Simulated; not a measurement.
# Simulated STM of Ag(110) with every second atom of each close-packed row removed

What would an STM show on Ag(110) with every second atom of each close-packed row removed at several biases?

Main program and level: unnamed code; plane-wave DFT, PBEsol, built-in PAW, in the first sound run; inputs show where later runs differ.

Most raw output is cut from this account.

## (1) The structure

The cell holds 9 atoms: 9 Ag. Its edges and angles: a = 4.090 Å, b = 5.784 Å, c = 22.784 Å, α = 90.0°, β = 90.0°, γ = 90.0°. Vacuum lies along c.

## (2) Relaxation

The structure is relaxed first, because levels and dipoles at a surface follow the positions of the outer atoms.

Input file input.yaml:

```yaml
crystal:
  lattice:
    - [4.09, 0.0, 0.0]
    - [0.0, 5.7841334701, 0.0]
    - [0.0, 0.0, 22.7841334701]
  atoms:
    - { symbol: Ag, position: [0.0, 0.0, 0.3730666348] }
    - { symbol: Ag, position: [0.0, 0.5, 0.3730666348] }
    - { symbol: Ag, position: [0.5, 0.25, 0.4365333174] }
    - { symbol: Ag, position: [0.5, 0.75, 0.4365333174] }
    - { symbol: Ag, position: [0.0, 0.0, 0.5] }
    - { symbol: Ag, position: [0.0, 0.5, 0.5] }
    - { symbol: Ag, position: [0.5, 0.25, 0.5634666826] }
    - { symbol: Ag, position: [0.5, 0.75, 0.5634666826] }
    - { symbol: Ag, position: [0.0, 0.0, 0.6269333652] }
kpoints:
  mp_grid: { grid: [7, 5, 1] }
hamiltonian:
  xc: pbesol
scf:
  occupations: { method: fermi_dirac, width: 0.1 }
  convergence: { dr2_threshold: 1.0e-08 }
efield:
  axis: 3
  dipole_correction: true
  ramp_position: 0.97
  ramp_width: 0.06
relax:
  f_tol: 0.015
  max_steps: 90
  constraints: [{ sites: [0, 1, 2, 3] }]
output:
  write_potential: true
  write_density: true
  volumetric_format: npy
```

Launch:

```console
$ dft run input.yaml --threads 4 --pin off --max-ram 6144MiB --backend cpu --events-out ev --progress --plain --runs-dir out
```

The job ended after 39 s (4 threads of Intel Xeon Platinum 8375C at 2.90GHz (Ice Lake), shared host; peak memory 1.5 GiB; 2.5 min of CPU time).

Relaxation path:

```
step  energy less that of the first step (eV)  largest force component (eV/Å)
   1                                   0.0000                          0.7356
   2                                  -0.0925                          0.1430
   3                                  -0.0998                          0.0308
   4                                  -0.0999                          0.0034
```

The run keeps the 4 symmetry operations that it works with, so distortions that break them were not tested.

The atoms that moved most (Å):

| atom | dx | dy | dz | length |
| --- | --- | --- | --- | --- |
| Ag9 | 0.000 | 0.000 | -0.260 | 0.260 |
| Ag5 | 0.000 | 0.000 | -0.076 | 0.076 |
| Ag7 | 0.000 | 0.003 | -0.058 | 0.058 |
| Ag8 | 0.000 | -0.003 | -0.058 | 0.058 |
| Ag6 | 0.000 | 0.000 | 0.036 | 0.036 |

Numbers from this step:

```
energy at zero smearing        : -67696.3541 eV
work function, upper face      : 4.313 eV
work function, lower face      : 4.378 eV
dipole along the normal        : 0.008514 e·Å
step between the vacuum levels : -0.06512 eV
```

The relaxation took 4 steps and lowered the energy by 0.100 eV; the largest force on the free atoms ends at 0.0034 eV/Å.

The work function of the upper face is 4.31 eV.

## (3) Band densities for the images

This step: plane-wave DFT, PBEsol, built-in PAW; Tersoff-Hamann images.

In the Tersoff-Hamann model the current follows the density of the states between the Fermi level and the bias, at the tip's place. That density is a faint tail, so the mesh is dense, empty bands are added and converged tightly, and narrow windows give the spectrum.

Input file input.yaml:

```yaml
crystal:
  lattice:
    - [4.09, 0.0, 0.0]
    - [0.0, 5.7841334701, 0.0]
    - [0.0, 0.0, 22.7841334701]
  atoms:
    - { symbol: Ag, position: [0.0, 0.0, 0.3730666348] }
    - { symbol: Ag, position: [0.0, 0.5, 0.3730666348] }
    - { symbol: Ag, position: [0.5, 0.25, 0.4365333174] }
    - { symbol: Ag, position: [0.5, 0.75, 0.4365333174] }
    - { symbol: Ag, position: [0.0, 0.0, 0.4966484664] }
    - { symbol: Ag, position: [0.0, 0.5, 0.5015625602] }
    - { symbol: Ag, position: [0.5, 0.2504658272, 0.5609185213] }
    - { symbol: Ag, position: [0.5, 0.7495341728, 0.5609185213] }
    - { symbol: Ag, position: [0.0, 0.0, 0.6155430606] }
kpoints:
  mp_grid: { grid: [14, 10, 1] }
hamiltonian:
  xc: pbesol
scf:
  occupations: { method: fermi_dirac, width: 0.05 }
  convergence: { dr2_threshold: 1.0e-09 }
  n_extra_bands: 20
efield:
  axis: 3
  dipole_correction: true
  ramp_position: 0.97
  ramp_width: 0.06
output:
  band_densities:
    - { e_range: [-0.3, 0] }
    - { e_range: [-1.0, 0] }
    - { e_range: [-2.0, 0] }
    - { e_range: [0, 0.3] }
    - { e_range: [0, 1.0] }
    - { e_range: [0, 2.0] }
    - { e_range: [-2.0, -1.8] }
    - { e_range: [-1.8, -1.6] }
    - { e_range: [-1.6, -1.4] }
    - { e_range: [-1.4, -1.2] }
    - { e_range: [-1.2, -1.0] }
    - { e_range: [-1.0, -0.8] }
    - { e_range: [-0.8, -0.6] }
    - { e_range: [-0.6, -0.4] }
    - { e_range: [-0.4, -0.2] }
    - { e_range: [-0.2, 0.0] }
    - { e_range: [0.0, 0.2] }
    - { e_range: [0.2, 0.4] }
    - { e_range: [0.4, 0.6] }
    - { e_range: [0.6, 0.8] }
    - { e_range: [0.8, 1.0] }
    - { e_range: [1.0, 1.2] }
    - { e_range: [1.2, 1.4] }
    - { e_range: [1.4, 1.6] }
    - { e_range: [1.6, 1.8] }
    - { e_range: [1.8, 2.0] }
  band_residual_tolerance: 0.0001
  dos: { projected: true, e_range: [-5, 4] }
  write_potential: true
  write_density: true
  volumetric_format: npy
```

It took 66 s on 4 threads; peak memory 3.2 GiB.

This step gave:

```
energy at zero smearing        : -67696.3985 eV
work function, upper face      : 4.289 eV
work function, lower face      : 4.352 eV
dipole along the normal        : 0.008202 e·Å
decay constant at -0.3 V       : 1.142 Å⁻¹
decay constant at -1 V         : 1.151 Å⁻¹
decay constant at -2 V         : 1.163 Å⁻¹
decay constant at +0.3 V       : 1.151 Å⁻¹
decay constant at +1 V         : 1.130 Å⁻¹
decay constant at +2 V         : 0.8787 Å⁻¹
step between the vacuum levels : -0.06273 eV
```

Tip height over the top atom over a1 and a2. Constant current at the density 1.183e-05 e/Å^3, sample bias +0.3 V.

Ten even steps from '_' (3.00 Å) to '@' (3.78 Å):
```
@@@@@@@@@@@@@@@@@@@@%%%%%%%%%%%%%%%%%%%%%%@@@@@@@@@@@@@@@@@@
@@@@@@@@@@@@@@%%%%%%%%%%%%%%%%%%%%%%%%%%%%%%%%%%@@@@@@@@@@@@
%%%%%%%%%%%%%%%%%%%%######################%%%%%%%%%%%%%%%%%%
######################******************####################
******************++++++++++++++++++++++++++****************
++++++++++==========================================++++++++
------------------------::::::::::::::----------------------
............................................................
____________________________________________________________
____________________________________________________________
____________________________________________________________
............................................................
------------------------::::::::::::::----------------------
++++++++++==========================================++++++++
******************++++++++++++++++++++++++++****************
######################******************####################
%%%%%%%%%%%%%%%%%%%%######################%%%%%%%%%%%%%%%%%%
@@@@@@@@@@@@@@%%%%%%%%%%%%%%%%%%%%%%%%%%%%%%%%%%@@@@@@@@@@@@
@@@@@@@@@@@@@@@@@@@@%%%%%%%%%%%%%%%%%%%%%%@@@@@@@@@@@@@@@@@@
@@@@@@@@@@@@@@@@@@@@@@%%%%%%%%%%%%%%%%%%@@@@@@@@@@@@@@@@@@@@
```
Columns: a1 from 0 to 0.967; rows upwards: a2 from 0 to 0.95.

Tip height over the top atom over a1 and a2. Constant current at the density 3.386e-04 e/Å^3, sample bias +2 V.

Ten even steps from '0' (3.03 Å) to '9' (3.80 Å):
```
999999998888887778888889999999
999999888887777777778888899999
888888887777766666777778888888
777777776666666566666667777777
666666655555544444555555666666
555554444443333333334444445555
333333332222222222222223333333
222221111111111111111111112222
111000000000000000000000000011
000000000000000000000000000000
111000000000000000000000000011
222221111111111111111111112222
333333332222222222222223333333
555554444443333333334444445555
666666655555544444555555666666
777777776666666566666667777777
888888887777766666777778888888
999999888887777777778888899999
999999998888887778888889999999
999999999888888888888899999999
```
Columns: a1 from 0 to 0.967; rows upwards: a2 from 0 to 0.95.

Tip height over the top atom over a1 and a2. Constant current at the density 4.732e-05 e/Å^3, sample bias -1 V.

Values in Å, 12 rows by 16 columns, each cell a mean:
```
3.76 3.75 3.74 3.72 3.69 3.67 3.65 3.63 3.63 3.64 3.66 3.68 3.71 3.73 3.75 3.76
3.68 3.68 3.66 3.65 3.62 3.60 3.58 3.56 3.56 3.57 3.59 3.61 3.63 3.65 3.67 3.68
3.56 3.56 3.54 3.52 3.50 3.48 3.46 3.45 3.45 3.45 3.47 3.49 3.51 3.53 3.55 3.56
3.37 3.36 3.35 3.34 3.32 3.30 3.29 3.28 3.27 3.28 3.29 3.31 3.33 3.35 3.36 3.37
3.19 3.18 3.18 3.16 3.15 3.14 3.13 3.12 3.12 3.13 3.13 3.15 3.16 3.17 3.18 3.19
3.07 3.07 3.06 3.06 3.05 3.04 3.04 3.03 3.03 3.03 3.04 3.04 3.05 3.06 3.07 3.07
3.13 3.13 3.12 3.11 3.10 3.09 3.08 3.08 3.07 3.08 3.08 3.09 3.10 3.11 3.12 3.13
3.30 3.29 3.28 3.27 3.25 3.24 3.22 3.22 3.21 3.22 3.23 3.25 3.26 3.28 3.29 3.30
3.48 3.48 3.46 3.45 3.43 3.41 3.39 3.38 3.37 3.38 3.40 3.42 3.44 3.46 3.47 3.48
3.65 3.64 3.63 3.61 3.58 3.56 3.54 3.53 3.52 3.53 3.55 3.57 3.59 3.62 3.63 3.64
3.74 3.73 3.72 3.70 3.67 3.65 3.63 3.61 3.61 3.62 3.64 3.66 3.68 3.71 3.72 3.73
3.78 3.77 3.76 3.74 3.71 3.69 3.67 3.65 3.65 3.66 3.68 3.70 3.72 3.75 3.76 3.77
```
Columns: a1 from 0 to 0.967; rows upwards: a2 from 0 to 0.95.

Tip height over the top atom over a1 and a2. Constant current at the density 5.603e-05 e/Å^3, sample bias -2 V.

Ten even steps from '0' (3.01 Å) to '9' (3.78 Å):
```
999999999888888888888899999999
999999888888777777788888899999
888888887777777777777778888888
777777777666666666666677777777
666666665555555555555556666666
555555444444433333444444455555
333333333322222222222333333333
222222111111111111111111122222
111110000000000000000000001111
000000000000000000000000000000
111110000000000000000000001111
222222111111111111111111122222
333333333322222222222333333333
555555444444433333444444455555
666666665555555555555556666666
777777777666666666666677777777
888888887777777777777778888888
999999888888777777788888899999
999999999888888888888899999999
999999999888888888888899999999
```
Columns: a1 from 0 to 0.967; rows upwards: a2 from 0 to 0.95.

Density over a1 and a2. Constant height 3.5 Å over the top atom, sample bias -2 V.

Values in units of 1e-4 e/Å³, 12 rows by 16 columns, each cell a mean:
```
1.1 1.0 1.0 1.0 0.9 0.8 0.8 0.8 0.8 0.8 0.8 0.9 0.9 1.0 1.0 1.1
0.9 0.9 0.8 0.8 0.7 0.7 0.7 0.6 0.6 0.7 0.7 0.7 0.8 0.8 0.9 0.9
0.7 0.6 0.6 0.6 0.6 0.5 0.5 0.5 0.5 0.5 0.5 0.6 0.6 0.6 0.6 0.7
0.4 0.4 0.4 0.4 0.4 0.4 0.4 0.3 0.3 0.4 0.4 0.4 0.4 0.4 0.4 0.4
0.3 0.3 0.3 0.3 0.3 0.3 0.3 0.3 0.3 0.3 0.3 0.3 0.3 0.3 0.3 0.3
0.2 0.2 0.2 0.2 0.2 0.2 0.2 0.2 0.2 0.2 0.2 0.2 0.2 0.2 0.2 0.2
0.3 0.3 0.3 0.3 0.2 0.2 0.2 0.2 0.2 0.2 0.2 0.2 0.3 0.3 0.3 0.3
0.4 0.4 0.4 0.3 0.3 0.3 0.3 0.3 0.3 0.3 0.3 0.3 0.3 0.4 0.4 0.4
0.5 0.5 0.5 0.5 0.5 0.5 0.4 0.4 0.4 0.4 0.4 0.5 0.5 0.5 0.5 0.5
0.8 0.8 0.8 0.7 0.7 0.6 0.6 0.6 0.6 0.6 0.6 0.7 0.7 0.7 0.8 0.8
1.0 1.0 1.0 0.9 0.8 0.8 0.7 0.7 0.7 0.7 0.8 0.8 0.9 0.9 1.0 1.0
1.1 1.1 1.1 1.0 0.9 0.9 0.8 0.8 0.8 0.8 0.8 0.9 1.0 1.0 1.1 1.1
```
Columns: a1 from 0 to 0.967; rows upwards: a2 from 0 to 0.95.

The local density of states 4 A over the top atom by energy, zero at the Fermi level; values in e/(Å³ eV):

| energy (eV) | mean over the cell | over Ag (atom 9) |
| --- | --- | --- |
| -1.90 | 1.0e-6 | 1.8e-6 |
| -1.70 | 5.2e-7 | 9.2e-7 |
| -1.50 | 1.1e-6 | 2.3e-6 |
| -1.30 | 1.7e-6 | 3.3e-6 |
| -1.10 | 8.3e-6 | 1.6e-5 |
| -0.90 | 1.7e-5 | 3.1e-5 |
| -0.70 | 9.8e-6 | 1.7e-5 |
| -0.50 | 1.3e-5 | 2.4e-5 |
| -0.30 | 1.9e-5 | 3.5e-5 |
| -0.10 | 1.7e-5 | 3.1e-5 |
| 0.10 | 1.7e-5 | 3.3e-5 |
| 0.30 | 8.3e-6 | 1.4e-5 |
| 0.50 | 1.0e-5 | 1.4e-5 |
| 0.70 | 1.7e-5 | 2.6e-5 |
| 0.90 | 1.4e-5 | 2.4e-5 |
| 1.10 | 2.1e-5 | 3.9e-5 |
| 1.30 | 9.0e-5 | 1.6e-4 |
| 1.50 | 1.9e-4 | 3.0e-4 |
| 1.70 | 1.4e-4 | 2.3e-4 |
| 1.90 | 2.0e-4 | 3.0e-4 |

States from 0 to 1 eV. Table of planar mean of the window's density by height over the top atom:

| height over the top atom (Å) | planar mean of the window's density (e/Å³) |
| --- | --- |
| 1.50 | 0.00274 |
| 1.75 | 0.00171 |
| 2.00 | 0.00104 |
| 2.25 | 6.2e-4 |
| 2.50 | 3.6e-4 |
| 2.75 | 2.1e-4 |
| 3.00 | 1.2e-4 |
| 3.25 | 7.1e-5 |
| 3.50 | 4.1e-5 |
| 3.75 | 2.3e-5 |
| 4.00 | 1.3e-5 |
| 4.25 | 7.5e-6 |
| 4.50 | 4.3e-6 |
| 4.75 | 2.4e-6 |
| 5.00 | 1.4e-6 |
| 5.25 | 7.6e-7 |
| 5.50 | 4.3e-7 |
| 5.75 | 2.4e-7 |
| 6.00 | 1.4e-7 |
| 6.25 | 7.7e-8 |
| 6.50 | 4.4e-8 |
| 6.75 | 2.5e-8 |
| 7.00 | 1.4e-8 |

Projected DOS per atom over height of the atomic layer and energy from the Fermi level. Layers: Ag2 Ag2 Ag2 Ag2 Ag from below.

Values in states/eV, 22 rows by 5 columns, each cell a mean:
```
0.05 0.05 0.05 0.08 0.13
0.08 0.08 0.07 0.10 0.11
0.12 0.09 0.11 0.16 0.30
0.10 0.11 0.08 0.13 0.17
0.23 0.17 0.15 0.17 0.27
0.23 0.20 0.17 0.20 0.31
0.24 0.20 0.16 0.19 0.28
0.27 0.22 0.23 0.25 0.19
0.20 0.15 0.19 0.18 0.15
0.29 0.24 0.28 0.28 0.28
0.31 0.18 0.24 0.21 0.39
0.27 0.23 0.20 0.19 0.34
0.29 0.18 0.23 0.18 0.37
0.22 0.20 0.17 0.20 0.24
0.22 0.21 0.19 0.24 0.17
0.24 0.23 0.21 0.29 0.26
2.22 2.16 2.25 2.29 2.50
5.02 3.94 2.98 4.33 4.85
4.26 2.36 2.97 2.85 5.52
4.08 2.02 2.72 2.47 4.03
3.92 3.38 2.92 3.80 2.40
2.73 3.59 2.30 3.47 2.97
```
Columns: height of the atomic layer (Å) from 8.5 to 14.0 (not evenly spaced); rows upwards: energy from the Fermi level (eV) from -4.97 to 3.92.

Band density in the cb plane at fractional x = 0.000, with atoms of Ag within 0.2 Å of it.

Values in units of 1e-2 Å⁻³, 8 rows by 16 columns, each cell a mean:
```
0.0 0.0 0.0 0.1 0.6 1.0 0.3 0.5 1.4 0.3 0.5 0.7 0.4 0.0 0.0 0.0
0.0 0.0 0.0 0.1 0.3 0.4 0.3 0.4 0.4 0.3 0.2 0.3 0.2 0.0 0.0 0.0
0.0 0.0 0.0 0.0 0.2 0.4 0.2 0.3 0.5 0.3 0.2 0.1 0.1 0.0 0.0 0.0
0.0 0.0 0.0 0.0 0.2 1.1 0.3 0.3 1.6 0.3 0.2 0.1 0.0 0.0 0.0 0.0
0.0 0.0 0.0 0.0 0.2 0.8 0.2 0.3 1.1 0.3 0.2 0.1 0.0 0.0 0.0 0.0
0.0 0.0 0.0 0.1 0.2 0.4 0.2 0.3 0.4 0.3 0.2 0.2 0.1 0.0 0.0 0.0
0.0 0.0 0.0 0.1 0.4 0.4 0.3 0.4 0.5 0.3 0.2 0.3 0.2 0.0 0.0 0.0
0.0 0.0 0.0 0.1 0.7 1.6 0.5 0.7 2.1 0.4 0.8 1.1 0.4 0.0 0.0 0.0
```
Columns run along c (16.0 Å, from fractional 0.13 to 0.83 of the cell), rows up along b (5.8 Å). Atoms in or near the plane, at fractional coordinates: Ag at (0.37, 0.00), Ag at (0.37, 0.50), Ag at (0.50, 0.00), Ag at (0.50, 0.50), Ag at (0.62, 0.00).

(Part 1 of 2 ends here.)

[Logs are printed without paths, hosts, clocks, repeated set-up lines and the standing remarks that a program may print on its own settings, such as how far it seeks lower states.]

[Hosts, paths, dates, database ids (printed as entryN), source tags and the programs' standing remarks are cut or masked in the printed files.]
